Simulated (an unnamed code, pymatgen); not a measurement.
# Be₅Ge₂: how the pattern answers vacancies on the Ge site 1

Space group R-3m (no. 166), a = 3.6935 Å, c = 21.3958 Å.

```
site  atom    x    y       z
  6c    Ge    0    0  0.7565
  3a    Be    0    0       0
  6c    Be    0    0  0.8582
  6c    Be  2/3  1/3  0.6820
```

A made-up structure: cell and coordinates come from a r2SCAN relaxation of a made-up starting structure.

The pattern is calculated, not measured: kinematic powder X-ray diffraction, neutral independent atoms without anomalous dispersion, Lorentz-polarisation factor of an unpolarised beam without monochromator (pymatgen; no thermal factor). In this Laue class inequivalent planes fall at the same angle; a line is named by one strong member, which may differ between radiations.

Radiation: X-rays of λ = 0.4138 Å; lines of intensity 0.1 or more. Sites are counted in the order of the table. The series: vacancies on the Ge site 1. At x = 0.2 the mixed sites hold 0.8 Ge (multiplicity 6), and the other members scale with x.

Line positions don't change along the series; relative intensities do.

| 2θ (°) | hkl | x = 0 | 0.05 | 0.2 |
| --- | --- | --- | --- | --- |
| 3.33 | 003 | 0.8 | 0.7 | 0.4 |
| 6.65 | 006 | 30.3 | 29.6 | 27.0 |
| 7.50 | 101 | 0.9 | 0.9 | 1.1 |
| 7.74 | 012 | 100.0 | 100.0 | 100.0 |
| 8.64 | 104 | 59.6 | 58.9 | 56.2 |
| 9.26 | 015 | 3.1 | 3.1 | 3.2 |
| 9.99 | 009 | 3.4 | 3.4 | 3.7 |
| 10.74 | 107 | 2.5 | 2.4 | 2.2 |
| 11.57 | 018 | 39.1 | 39.5 | 41.1 |
| 12.87 | 110 | 37.1 | 37.7 | 40.1 |
| 13.29 | 113 | 0.3 | 0.3 | 0.2 |
| 13.33 | 0 0 12 | 6.8 | 6.8 | 6.9 |
| 13.36 | 1 0 10 | 24.5 | 24.8 | 25.7 |
| 14.30 | 0 1 11 | 3.6 | 3.6 | 3.6 |
| 14.50 | 116 | 25.2 | 24.7 | 22.9 |
| 14.91 | 021 | 0.1 | 0.1 | 0.1 |
| 15.03 | 202 | 16.7 | 16.7 | 16.7 |
| 15.52 | 024 | 12.2 | 12.0 | 11.5 |
| 15.88 | 205 | 0.7 | 0.7 | 0.7 |
| 16.25 | 1 0 13 | 3.5 | 3.5 | 3.5 |
| 16.31 | 119 | 5.0 | 5.1 | 5.5 |
| 16.68 | 0 0 15 | 0.9 | 0.9 | 0.8 |
| 16.79 | 027 | 0.7 | 0.7 | 0.6 |
| 17.26 | 0 1 14 | 4.8 | 4.7 | 4.2 |
| 17.34 | 208 | 12.1 | 12.3 | 12.8 |
| 18.57 | 1 1 12 | 15.1 | 15.2 | 15.5 |
| 18.59 | 0 2 10 | 9.2 | 9.3 | 9.7 |
| 19.28 | 2 0 11 | 1.4 | 1.4 | 1.4 |
| 19.31 | 1 0 16 | 4.3 | 4.3 | 4.2 |
| 19.74 | 211 | 0.1 | 0.1 | 0.1 |
| 19.84 | 122 | 14.1 | 14.1 | 14.1 |

Among lines that reach an intensity of 2 and stay in both lists, at x = 0.2 119 rises most in proportion (5.0 to 5.5) and 0 1 14 falls most (4.8 to 4.2). Each list is scaled to its own strongest line, so a change of that line moves all others; ratios of lines are what counts.

The same ends with neutrons of λ = 1.225 Å (no thermal factor), 2θ from 0° to 65°, the lines of either list (24 at most); a dash means under 0.1:

| 2θ (°) | hkl | x = 0 | 0.2 |
| --- | --- | --- | --- |
| 9.85 | 003 | 7.1 | 9.0 |
| 19.78 | 006 | 7.8 | 13.2 |
| 22.33 | 101 | 7.8 | 8.6 |
| 23.06 | 012 | 24.6 | 18.1 |
| 25.78 | 104 | 0.5 | 2.6 |
| 27.66 | 015 | 2.6 | 2.4 |
| 29.86 | 009 | 7.9 | 8.0 |
| 32.18 | 107 | 0.8 | 1.4 |
| 34.74 | 018 | 55.9 | 53.2 |
| 38.74 | 110 | 100.0 | 100.0 |
| 40.07 | 113 | 2.8 | 3.6 |
| 40.18 | 0 0 12 | 5.8 | 5.0 |
| 40.29 | 1 0 10 | 40.1 | 38.2 |
| 43.25 | 0 1 11 | 0.9 | 0.6 |
| 43.86 | 116 | 10.6 | 17.9 |
| 45.17 | 021 | 2.1 | 2.3 |
| 45.56 | 202 | 7.0 | 5.1 |
| 47.12 | 024 | 0.1 | 0.9 |
| 48.27 | 205 | 0.9 | 0.9 |
| 49.48 | 1 0 13 | 1.9 | 1.5 |
| 49.67 | 119 | 19.0 | 19.2 |
| 50.86 | 0 0 15 | 0.8 | 1.3 |
| 51.22 | 027 | 0.3 | 0.6 |
| 52.74 | 0 1 14 | 8.5 | 12.3 |

Measured cost of this study's runs, whether or not they are used above (Be5Ge2), all on 4 threads of AMD EPYC 9B45 (Zen 5), shared host:

| program | run | level | atoms | k-mesh | cutoff | runs | wall time |
| --- | --- | --- | --- | --- | --- | --- | --- |
| pymatgen | X-ray powder pattern | – | – | – | – | 4 | 0.92 to 0.96 s each |
| pymatgen | neutron powder pattern | – | – | – | – | 2 | 0.93 to 0.99 s each |
| unnamed code | cell relaxation | r2SCAN | 7 | 8×8×8 | 500 eV | 1 | 16 s |

[Logs are printed without paths, hosts, clocks, repeated set-up lines and the standing remarks that a program may print on its own settings, such as how far it seeks lower states.]

[A formula made up here can match a known compound.]
